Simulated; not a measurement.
# Rh wire along [100], 9 atoms a period: bands by functional and under strain, part 2 of 3

What gap, if any, does the Rh wire along [100], 9 atoms a period have, and how does it change with the functional and under strain?

DFT PBE, plane waves, PAW; relaxation of a wire's period (the session's first sound run).

So far. Step 2 (The relaxed wire): The cell's length comes to 2.631 Å with no moment. That is -31 % against the start, more than a small adjustment. 9 contacts a cell pass between under 1.1 and over 1.27 times the sum of covalent radii, so the wire has rearranged from the shape that names it.

## (3) Bands of the perfect wire

This step: DFT PBE, plane waves, PAW; channels and complex bands of a perfect wire.

At the relaxed period the Bloch states of the perfect wire are found at each energy: those that move forward count the open channels, and those that decay describe how a disturbance dies away inside the wire itself. An energy step of 0.035 eV is under the 0.039 eV that the program asks for its thermal average at 300 K.

input.yaml reads:

```yaml
crystal:
  lattice:
    - [10.63, 0.0, 0.0]
    - [0.0, 10.63, 0.0]
    - [0.0, 0.0, 2.6310038217]
  atoms:
    - { symbol: Rh, position: [0.289745531, 0.289745531, 0.0] }
    - { symbol: Rh, position: [0.289745531, 0.710254469, 0.0] }
    - { symbol: Rh, position: [0.5, 0.5, 0.0] }
    - { symbol: Rh, position: [0.710254469, 0.289745531, 0.0] }
    - { symbol: Rh, position: [0.710254469, 0.710254469, 0.0] }
    - { symbol: Rh, position: [0.287145147, 0.5, 0.5] }
    - { symbol: Rh, position: [0.5, 0.287145147, 0.5] }
    - { symbol: Rh, position: [0.5, 0.712854853, 0.5] }
    - { symbol: Rh, position: [0.712854853, 0.5, 0.5] }
kpoints:
  mp_grid: { grid: [1, 1, 31] }
  band_path: { path: ["Γ", Z], npoints: 50 }
scf:
  occupations: { method: fermi_dirac, width: 0.05 }
hamiltonian:
  xc: pbe
output:
  transmission:
    e_range: [-2, 2]
    de: 0.035
    kmesh: [1, 1]
    reduced_basis: true
    leads: [[0, 0]]
  dos: { e_range: [-5, 4] }
  write_potential: true
  write_density: true
  volumetric_format: npy
  elf: true
```

Started as:

```sh
$ dft run input.yaml --threads 8 --pin off --max-ram 16384MiB --backend cpu --events-out ev --progress --plain --runs-dir out
```

Numbers of over 12 decimals in the logs are rounded to 6 here.

The log of the run:

```text
[...]
Crystal: 9 atoms, lattice volume = 297.295 Å³
Basis set: ecut = 420 eV, 5861 PW (Γ)
Bands: 92, of which v1, the nominal top of the filled ones, is band 77 counted from 1 (76 counted from 0)
Symmetry: 16 space group operations
[...]
k-points: 16 of 31
[...]
SCF iter   1: F=—  HF=-57616.547764 eV  |F-HF|=—  |Δ(HF+E_count)|=         —  Δρ=1.61e-2  dr2=1.11e0  ethr=1.77e-3  ⟨swp⟩=7.0  Hψ=5479  notcnv=0  defer=11
[...]
SCF iter   8: F=-57616.503595 eV  HF=-57616.503595 eV  |F-HF|=2.72e-8  |Δ(HF+E_count)|=   1.55e-7  Δρ=4.20e-6  dr2=6.67e-8  ethr=6.54e-11  ⟨swp⟩=10.3  Hψ=4384  notcnv=0
SCF 1 converged in 8 iterations: F = -57616.503595 eV  dr2 = 6.67e-8
[...]
NSCF: frozen V_eff on 51 k-points
transmission: 4 of 4 steps passed
WARN: The output density's exchange-correlation potential varies sharply where the density is thin. Do not read a vacuum level from v_tot or v_xc, or from such a field of the output density. On a cell that repeats whose density bears no net charge and no dipole along the vacuum's axis use v_es (v_loc + v_h of the components); under efield.dipole_correction with no amplitude use v_es + v_field, which holds any externa [...]
SCF converged after 8 iterations
Free energy (F): -57616.503595 eV
[...]
Internal energy: -57616.421011 eV  (E = F + TS)
E sigma→0 (E₀):  -57616.462303 eV
Entropy (-TS):   -0.082584 eV (-9.176 meV/atom)
Fermi energy:    6.610392 eV
[...]
--- Band table (eV; the first three rows and the last of 16) ---
  k-point 0: bands = [... 73 lower, 6.2871, 6.2871, 6.3720, 6.4327, 6.4789, 6.7720, 6.8199, 6.9014, ... 11 higher]
  k-point 1: bands = [... 73 lower, 6.1152, 6.3037, 6.3037, 6.3566, 6.6874, 6.8318, 6.8699, 6.9601, ... 11 higher]
  k-point 2: bands = [... 73 lower, 6.1617, 6.1667, 6.3213, 6.3213, 6.7734, 6.8750, 6.9909, 6.9909, ... 11 higher]
  k-point 15: bands = [... 73 lower, 7.0010, 7.0010, 7.0758, 7.1361, 7.3170, 7.3170, 7.4652, 7.4832, ... 11 higher]
--- Transmission ---
  basis      : 989 plane waves across, 4 finite elements along
  points     : 1, standing for a mesh of 1 x 1
  filling    : by the input's occupations and mesh, since the crystals that have channels conduct as metals do. If one of these is a semiconductor, that mesh has misplaced its level
  energies   : 115 from -2.000000 to 1.990000 eV about the Fermi level, 0.035000 eV apart; the leads are filled to 0.000000 eV, and channels, transmission and decay are at -0.005000 eV
  crystal 0  : Rh9, at the sites [0, 0], period 2.6310 Å: whole cells are its period
    offset         : up to 0.0000 Å between an atom of the period and one for which it stands
    filled         : 0.8 meV over the level at which it is neutral
    channels       : 7.000000e0 a spin
    conductance    : 6.3104e14 S/m² at 300 K; may be off by some 0.0 % by where its bands' edges are placed, 0.3 % from the distance to neutral
```

The job ended after 29 min (8 threads of Intel Xeon Platinum 8488C (Sapphire Rapids), shared host; peak memory 9.9 GiB).

In the SCF lines HF is the Harris–Foulkes energy and dr2 the Hartree energy of the density residual, in eV; the loop may stop once dr2 is under the threshold and the program's other checks hold. Hψ counts applications of the Hamiltonian.

Numbers from this step:

- energy at zero smearing: -57616.4623 eV
- channels at the energy nearest the Fermi level, one spin: 7
- conductance of the lead as this run defines it: 9.203 G₀
- band gap: 0 eV

The open channels of the lead, one spin by energy, zero at the Fermi level:

energy (eV), open channels of the lead, one spin and a bar from the least value:
```
   -2.000       11.0 ###############
   -1.790       13.0 #####################
   -1.615       14.0 ########################
   -1.405       13.0 #####################
   -1.195       11.0 ###############
   -0.985       11.0 ###############
   -0.810       13.0 #####################
   -0.600       11.0 ###############
   -0.390       15.0 ###########################
   -0.215       11.0 ###############
   -0.005        7.0 ###
    0.205       12.0 ##################
    0.415       16.0 ##############################
    0.590       12.0 ##################
    0.800       12.0 ##################
    1.010        9.0 #########
    1.185        6.0 
    1.395        6.0 
    1.605        6.0 
    1.815        8.0 ######
```

The slowest values at each energy, most degenerate partners merged, listed up to 1.5 1/Å. The Im kz of the slowest decaying states by energy, zero at the Fermi level:

| energy (eV) | decay 1 (Å⁻¹) | decay 2 (Å⁻¹) | decay 3 (Å⁻¹) | decay 4 (Å⁻¹) |
| --- | --- | --- | --- | --- |
| -2.000 | 0.0313 | 0.115 | 0.171 | 0.189 |
| -1.790 | 0.00941 | 0.0495 | 0.113 | 0.190 |
| -1.615 | 0.0831 | 0.0962 | 0.102 | 0.141 |
| -1.405 | 0.0702 | 0.140 | 0.147 | 0.168 |
| -1.195 | 0.0629 | 0.103 | 0.165 | 0.182 |
| -0.985 | 0.0846 | 0.0931 | 0.107 | 0.114 |
| -0.810 | 0.0532 | 0.0800 | 0.0940 | 0.0950 |
| -0.600 | 0.0144 | 0.0768 | 0.0897 | 0.0956 |
| -0.390 | 0.0749 | 0.104 | 0.113 | 0.147 |
| -0.215 | 0.00783 | 0.0132 | 0.125 | 0.153 |
| -0.005 | 0.0310 | 0.0510 | 0.106 | 0.123 |
| 0.205 | 0.0116 | 0.151 | 0.175 | 0.194 |
| 0.415 | 0.0627 | 0.159 | 0.159 | 0.219 |
| 0.590 | 0.0493 | 0.0841 | 0.128 | 0.168 |
| 0.800 | 0.183 | 0.204 | 0.206 | 0.228 |
| 1.010 | 0.126 | 0.128 | 0.144 | 0.240 |
| 1.185 | 0.0597 | 0.133 | 0.190 | 0.195 |
| 1.395 | 0.0795 | 0.188 | 0.218 | 0.235 |
| 1.605 | 0.0763 | 0.158 | 0.221 | 0.259 |
| 1.815 | 0.0753 | 0.241 | 0.275 | 0.342 |

Electronic bands along the path, in eV, zero at the Fermi level:

| point | band 74 | band 75 | band 76 | band 77 | band 78 | band 79 | band 80 | band 81 |
| --- | --- | --- | --- | --- | --- | --- | --- | --- |
| Γ | -0.32 | -0.32 | -0.24 | -0.18 | -0.13 | 0.16 | 0.21 | 0.29 |
| halfway | -0.68 | -0.68 | -0.38 | -0.38 | -0.25 | 0.13 | 0.13 | 0.27 |
| Z | 0.40 | 0.40 | 0.47 | 0.54 | 0.71 | 0.71 | 0.87 | 0.88 |

Electrostatic potential energy in the ca plane at fractional y = 0.287, with atoms of Rh within 0.2 Å of it. With pseudopotentials it is smooth inside the atoms' cores, unlike the true potential.

Ten even steps from '_' (-83 eV) to '@' (11 eV), each cell a mean:
```
@@@@@@@@@@@@@@@@@@@@@@@@@@@@
@@@@@@@@@@@@@@@@@@@@@@@@@@@@
@@@@@@@@@@@@@@@@@@@@@@@@@@@@
@@@@@@@@@@@@@@@@@@@@@@@@@@@@
##%%%%@@@@@@@@@@@@@@@@@@%%%%
::::==++##%%@@@@@@%%##++==::
______::++%%@@@@@@%%++::____
____::==**%%@@@@@@%%**==::__
++**##%%%%@@@@@@@@@@%%%%##**
@@@@@@@@%%%%%%%%%%%%%%@@@@@@
@@@@%%##**==--::--==**##%%@@
@@@@%%++::__________::++%%@@
@@@@%%**--..______..--**%%@@
@@@@@@%%##**++++++**##%%@@@@
%%%%%%@@@@@@@@@@@@@@@@@@%%%%
----==**%%@@@@@@@@@@%%**==--
______--++%%@@@@@@%%++--____
____..--**%%@@@@@@%%**--..__
++++**##%%@@@@@@@@@@%%##**++
@@@@@@@@@@@@@@@@@@@@@@@@@@@@
@@@@@@@@@@@@@@@@@@@@@@@@@@@@
@@@@@@@@@@@@@@@@@@@@@@@@@@@@
@@@@@@@@@@@@@@@@@@@@@@@@@@@@
@@@@@@@@@@@@@@@@@@@@@@@@@@@@
```
Columns run along c (2.6 Å; values clipped at the 3rd and 97th percentile), rows up along a (10.6 Å). Atoms in or near the plane, at fractional coordinates: Rh at (0.00, 0.29), Rh at (0.00, 0.71), Rh at (0.50, 0.50).

ELF in the ca plane at fractional y = 0.287, with atoms of Rh within 0.2 Å of it. It is the smooth field of the valence electrons, not physical close to the nuclei.

Ten even steps from '0' (0.00) to '9' (0.77), each cell a mean:
```
00000000000000
00000000000000
00000111110000
11111122211111
33222223222223
88764333334678
99986333336899
99975323235799
55543333333455
33333333333333
33235678765323
33368999998633
33357899987533
33333456543333
33333333333333
77653333333567
99985333335899
99975333335799
66543233323456
11111222221111
00011111111100
00000001000000
00000000000000
00000000000000
```
Columns run along c (2.6 Å), rows up along a (10.6 Å). Atoms in or near the plane, at fractional coordinates: Rh at (0.00, 0.29), Rh at (0.00, 0.71), Rh at (0.50, 0.50).

Valence density in the ca plane at fractional y = 0.287, with atoms of Rh within 0.2 Å of it. It is the smooth field of the valence electrons, not physical close to the nuclei.

Ten even steps from '0' (0 e/Å³) to '9' (13 e/Å³), each cell a mean:
```
00000000000000
00000000000000
00000000000000
00000000000000
00000000000000
44210000000124
98631000001368
76421000001246
11100000000011
00000000000000
00001234321000
00013689863100
00012467642100
00000111110000
00000000000000
33210000000123
98631000001368
87521000001257
21100000000011
00000000000000
00000000000000
00000000000000
00000000000000
00000000000000
```
Columns run along c (2.6 Å), rows up along a (10.6 Å). Atoms in or near the plane, at fractional coordinates: Rh at (0.00, 0.29), Rh at (0.00, 0.71), Rh at (0.50, 0.50).

By hand: the program gives 6.3104 × 10^14 S/m² over the cell's cross-section of 113.00 Å² = 1.130 × 10^-18 m², so one cell conducts 7.131 × 10^-4 S. Divided by G0 = 2e²/h = 7.748 × 10^-5 S this is 9.20 G0, a resistance of 1.40 kΩ.

At the computed energy nearest the Fermi level there are 7 channels a spin, and the thermal average gives 9.20 G₀.

## (4) Levels at the same atoms, level LDA, cutoff 420 eV

This step: DFT LDA, plane waves, PAW; bands of a perfect wire at the PBE geometry.

The atoms stay at the PBE geometry and the functional changes. At fixed atoms LDA and the gradient-corrected functionals usually give like bands; this run checks that. Against the first PBE run of this kind, the mesh along the wire has 23 points against 31.

input.yaml, the sections that differ from step 3:

```yaml
kpoints:
  mp_grid: { grid: [1, 1, 23] }
  band_path: { path: ["Γ", Z], npoints: 50 }
hamiltonian:
  xc: lda
# crystal, scf: as in step 3
# output: removed
```

The log of the run:

```text
[...]
Crystal: 9 atoms, lattice volume = 297.295 Å³
Basis set: ecut = 420 eV, 5861 PW (Γ)
Bands: 92, of which v1, the nominal top of the filled ones, is band 77 counted from 1 (76 counted from 0)
Symmetry: 16 space group operations
[...]
k-points: 12 of 23
[...]
SCF iter   1: F=—  HF=-56495.702228 eV  |F-HF|=—  |Δ(HF+E_count)|=         —  Δρ=1.56e-2  dr2=9.71e-1  ethr=1.77e-3  ⟨swp⟩=7.5  Hψ=4636  notcnv=0  defer=11
[...]
SCF iter   8: F=-56495.628819 eV  HF=-56495.628819 eV  |F-HF|=2.48e-8  |Δ(HF+E_count)|=   3.05e-8  Δρ=2.98e-6  dr2=3.81e-8  ethr=6.54e-11  ⟨swp⟩=10.2  Hψ=2853  notcnv=0
SCF 1 converged in 8 iterations: F = -56495.628819 eV  dr2 = 3.81e-8
[...]
SCF converged after 8 iterations
Free energy (F): -56495.628819 eV
[...]
Internal energy: -56495.544873 eV  (E = F + TS)
E sigma→0 (E₀):  -56495.586846 eV
Entropy (-TS):   -0.083946 eV (-9.327 meV/atom)
Fermi energy:    6.236387 eV
[...]
--- Band table (eV; the first three rows and the last of 12) ---
  k-point 0: bands = [... 73 lower, 5.9222, 5.9222, 5.9601, 6.0723, 6.1182, 6.3846, 6.4375, 6.5513, ... 11 higher]
  k-point 1: bands = [... 73 lower, 5.7569, 5.9252, 5.9517, 5.9517, 6.3881, 6.4929, 6.5013, 6.6638, ... 11 higher]
  k-point 2: bands = [... 73 lower, 5.6827, 5.8424, 5.9551, 5.9551, 6.3178, 6.5480, 6.5480, 6.5886, ... 11 higher]
  k-point 11: bands = [... 73 lower, 6.6349, 6.6349, 6.6849, 6.7733, 6.9341, 6.9341, 7.0793, 7.1264, ... 11 higher]
```

Wall time 5.5 s (8 threads); peak memory 1.6 GiB; 41 s of CPU time.

Numbers from this step:

```
energy at zero smearing : -56495.5868 eV
```

The electronic bands at the labelled points (eV, zero at the Fermi level):

| point | band 74 | band 75 | band 76 | band 77 | band 78 | band 79 | band 80 | band 81 |
| --- | --- | --- | --- | --- | --- | --- | --- | --- |
| Γ | -0.31 | -0.31 | -0.28 | -0.16 | -0.12 | 0.15 | 0.20 | 0.31 |
| halfway | -0.68 | -0.66 | -0.36 | -0.36 | -0.21 | 0.12 | 0.12 | 0.26 |
| Z | 0.41 | 0.41 | 0.45 | 0.56 | 0.70 | 0.70 | 0.87 | 0.91 |

Bands cross the Fermi level, as under PBE at the relaxed period.

## (5) Levels at the same atoms, level PBEsol, cutoff 420 eV

This step: DFT PBEsol, plane waves, PAW; bands of a perfect wire at the PBE geometry.

The atoms stay at the PBE geometry and the functional changes. At fixed atoms LDA and the gradient-corrected functionals usually give like bands; this run checks that. Against the first PBE run of this kind, the mesh along the wire has 23 points against 31.

Edit input.yaml of step 4 so:

```diff
@@ -21,2 +21,2 @@
 hamiltonian:
-  xc: lda
+  xc: pbesol
```

The log of the run:

```text
[...]
Crystal: 9 atoms, lattice volume = 297.295 Å³
Basis set: ecut = 420 eV, 5861 PW (Γ)
Bands: 92, of which v1, the nominal top of the filled ones, is band 77 counted from 1 (76 counted from 0)
Symmetry: 16 space group operations
[...]
k-points: 12 of 23
[...]
--- Band table (eV; the first three rows and the last of 12) ---
  k-point 0: bands = [... 73 lower, 6.1641, 6.1641, 6.2282, 6.3139, 6.3588, 6.6370, 6.7076, 6.7860, ... 11 higher]
  k-point 1: bands = [... 73 lower, 5.9988, 6.1711, 6.1914, 6.1914, 6.6415, 6.7278, 6.7553, 6.9286, ... 11 higher]
  k-point 2: bands = [... 73 lower, 5.9279, 6.0849, 6.1921, 6.1921, 6.5528, 6.7864, 6.7864, 6.8384, ... 11 higher]
  k-point 11: bands = [... 73 lower, 6.8783, 6.8783, 6.9385, 7.0132, 7.1863, 7.1863, 7.3306, 7.3672, ... 11 higher]
[key lines of the parts left out:]
SCF converged after 7 iterations
Free energy (F): -57037.461141 eV
Fermi energy:    6.479479 eV
```

Run time: 5.5 s. Hardware: 8 threads; peak memory 1.6 GiB; 41 s of CPU time.

Bands cross the Fermi level, as under PBE at the relaxed period.

## (6) Another level of theory, level r2SCAN, cutoff 500 eV

This step: DFT r2SCAN, plane waves, PAW; bands of a perfect wire at the PBE geometry.

The atoms stay at the PBE geometry and the functional changes. r2SCAN also reads the kinetic-energy density; it often gives larger moments and wider gaps than PBE, at a higher cost. Against the first PBE run of this kind, the cutoff is 500 eV against 420 and the mesh along the wire has 23 points against 31.

Edit input.yaml of step 5 so:

```diff
@@ -21,2 +21,2 @@
 hamiltonian:
-  xc: pbesol
+  xc: r2scan
```

The log of the run:

```text
[...]
Crystal: 9 atoms, lattice volume = 297.295 Å³
Basis set: ecut = 500 eV, 7513 PW (Γ), exchange–correlation on 320×320×80 points (64 copies of the dense FFT grid, shifted against one another)
Bands: 92, of which v1, the nominal top of the filled ones, is band 77 counted from 1 (76 counted from 0)
Symmetry: 16 space group operations
[...]
k-points: 12 of 23
[...]
--- Band table (eV; the first three rows and the last of 12) ---
  k-point 0: bands = [... 73 lower, 6.1901, 6.1901, 6.3239, 6.3347, 6.3795, 6.7782, 6.7787, 6.7860, ... 11 higher]
  k-point 1: bands = [... 73 lower, 6.0011, 6.1916, 6.2059, 6.2059, 6.7089, 6.7283, 6.8832, 6.9706, ... 11 higher]
  k-point 2: bands = [... 73 lower, 5.9355, 6.0939, 6.1913, 6.1913, 6.5513, 6.8260, 6.8260, 6.9394, ... 11 higher]
  k-point 11: bands = [... 73 lower, 6.9463, 6.9463, 7.0403, 7.1090, 7.3366, 7.3366, 7.4124, 7.4655, ... 11 higher]
[key lines of the parts left out:]
SCF converged after 9 iterations
Free energy (F): -57727.199703 eV
Fermi energy:    6.536559 eV
```

It took 10 s on 8 threads; peak memory 2.3 GiB; 80 s of CPU time.

Bands cross the Fermi level, as under PBE at the relaxed period.

## (7) Two-component spinors

This step: DFT PBE, plane waves, fully relativistic PAW; bands of a perfect wire with spin-orbit coupling.

Spin-orbit coupling mixes the spins and splits bands that cross or touch without it, so it can open or close channels. Fully relativistic datasets take the place of the scalar ones. Against the first PBE run of this kind, the mesh along the wire has 20 points against 31.

Edit input.yaml of step 6 so:

```diff
@@ -16,3 +16,3 @@
 kpoints:
-  mp_grid: { grid: [1, 1, 23] }
+  mp_grid: { grid: [1, 1, 20] }
   band_path: { path: ["Γ", Z], npoints: 50 }
@@ -21,2 +21,6 @@
 hamiltonian:
-  xc: r2scan
+  xc: pbe
+  pseudopotentials: { kind: paw_fr }
+magnetization:
+  noncollinear: true
+  spin_orbit: true
```

The log of the run:

```text
[...]
non-collinear run that drives no moment, with spin-orbit: no starting moment large enough to seed its density (crystal.atoms[].spin), no starting occupations that ask for one, no magnetisation constraint and no magnetic field, so the semilocal B_xc is pinned to zero
Crystal: 9 atoms, lattice volume = 297.295 Å³
Basis set: ecut = 420 eV, 5861 PW (Γ)
Bands: 184, of which v1, the nominal top of the filled ones, is band 153 counted from 1 (152 counted from 0)
Symmetry: 16 space group operations + 16 with time reversal
[...]
k-points: 11 of 20
Projection manifold: j_resolved (fully-relativistic pseudo-atomic orbitals)
[...]
SCF iter   1: F=—  HF=-57636.715596 eV  |F-HF|=—  |Δ(HF+E_count)|=         —  Δρ=6.70e-2  dr2=1.56e1  dr2_m=0.00e0 (ungated)  ethr=3.10e-3  |M|=0.00e0 ∫|m|=0.00e0 μB  |m|>n=0.0e0 m-floor=0.0e0 τ_xc=0.0e0  β_m=1.00  ⟨swp⟩=8.6  Hψ=5284  notcnv=0  defer=34
[...]
spin=Noncollinear: LDOS preconditioning applied to the charge; magnetization (m_x, m_y, m_z) channels mix plain (no charge-response kernel on spin).
SCF iter   2: F=—  HF=-57641.245386 eV  |F-HF|=—  |Δ(HF+E_count)|=    4.53e0  Δρ=7.66e-2  dr2=4.14e1  dr2_m=0.00e0 (ungated)  ethr=3.10e-3  |M|=0.00e0 ∫|m|=0.00e0 μB  |m|>n=0.0e0 m-floor=0.0e0 τ_xc=0.0e0  β_m=0.64  ⟨swp⟩=4.0  Hψ=2763  notcnv=0  defer=102  recentre
[...]
SCF iter   9: F=-57632.822585 eV  HF=-57632.822585 eV  |F-HF|=1.75e-10  |Δ(HF+E_count)|=   5.96e-7  Δρ=4.97e-6  dr2=7.96e-8  dr2_m=0.00e0 (ungated)  ethr=6.54e-11  |M|=0.00e0 ∫|m|=0.00e0 μB  |m|>n=0.0e0 m-floor=0.0e0 τ_xc=0.0e0  ⟨swp⟩=11.0  Hψ=4512  notcnv=0
SCF 1 converged in 9 iterations: F = -57632.822585 eV  dr2 = 7.96e-8
[...]
SCF converged after 9 iterations
Magnetization: |M| = 0.0000 μB,  M = (+0.0000, +0.0000, +0.0000) μB
Absolute magnetization: 0.0000 μB (∫|m|)
  site 0: m = (+0.0000, +0.0000, +0.0000) μB, |m| = 0.0000 μB  (R = 1.07 Å)
  site 1: m = (+0.0000, +0.0000, +0.0000) μB, |m| = 0.0000 μB  (R = 1.07 Å)
  site 2: m = (+0.0000, +0.0000, +0.0000) μB, |m| = 0.0000 μB  (R = 1.08 Å)
  site 3: m = (+0.0000, +0.0000, +0.0000) μB, |m| = 0.0000 μB  (R = 1.07 Å)
  site 4: m = (+0.0000, +0.0000, +0.0000) μB, |m| = 0.0000 μB  (R = 1.07 Å)
  site 5: m = (+0.0000, +0.0000, +0.0000) μB, |m| = 0.0000 μB  (R = 1.07 Å)
  site 6: m = (+0.0000, +0.0000, +0.0000) μB, |m| = 0.0000 μB  (R = 1.07 Å)
  site 7: m = (+0.0000, +0.0000, +0.0000) μB, |m| = 0.0000 μB  (R = 1.07 Å)
  site 8: m = (+0.0000, +0.0000, +0.0000) μB, |m| = 0.0000 μB  (R = 1.07 Å)
Free energy (F): -57632.822585 eV
[...]
Internal energy: -57632.739930 eV  (E = F + TS)
E sigma→0 (E₀):  -57632.781257 eV
Entropy (-TS):   -0.082656 eV (-9.184 meV/atom)
Fermi energy:    6.602085 eV
[...]
--- Band table (eV; the first three rows and the last of 11) ---
  k-point 0: bands = [... 149 lower, 6.3777, 6.3850, 6.3850, 6.4490, 6.4490, 6.4991, 6.4991, 6.7321, ... 27 higher]
  k-point 1: bands = [... 149 lower, 6.2683, 6.2927, 6.2927, 6.3767, 6.3767, 6.7727, 6.7727, 6.8384, ... 27 higher]
  k-point 2: bands = [... 149 lower, 6.1894, 6.3140, 6.3140, 6.3327, 6.3327, 6.6063, 6.6063, 6.8321, ... 27 higher]
  k-point 10: bands = [... 149 lower, 7.0294, 7.1035, 7.1035, 7.1566, 7.1566, 7.3192, 7.3192, 7.3322, ... 27 higher]
```

Run time: 83 s. Hardware: 8 threads; peak memory 6.5 GiB.

Numbers from this step:

* energy at zero smearing: -57632.7813 eV

Electronic bands along the path, in eV, zero at the Fermi level:

| point | band 149 | band 150 | band 151 | band 152 | band 155 | band 156 | band 157 | band 158 |
| --- | --- | --- | --- | --- | --- | --- | --- | --- |
| Γ | -0.22 | -0.22 | -0.22 | -0.22 | -0.10 | -0.10 | 0.13 | 0.13 |
| halfway | -0.62 | -0.62 | -0.38 | -0.38 | -0.23 | -0.23 | 0.07 | 0.07 |
| Z | 0.43 | 0.43 | 0.50 | 0.50 | 0.72 | 0.72 | 0.73 | 0.73 |

Bands cross the Fermi level, as under PBE at the relaxed period, with no moment.

[end of part 2 of 3]

[Logs are printed without paths, hosts, clocks, repeated set-up lines and the standing remarks that a program may print on its own settings, such as how far it seeks lower states.]

[Hosts, paths, dates, database ids (printed as entryN), source tags and the programs' standing remarks are cut or masked in the printed files.]
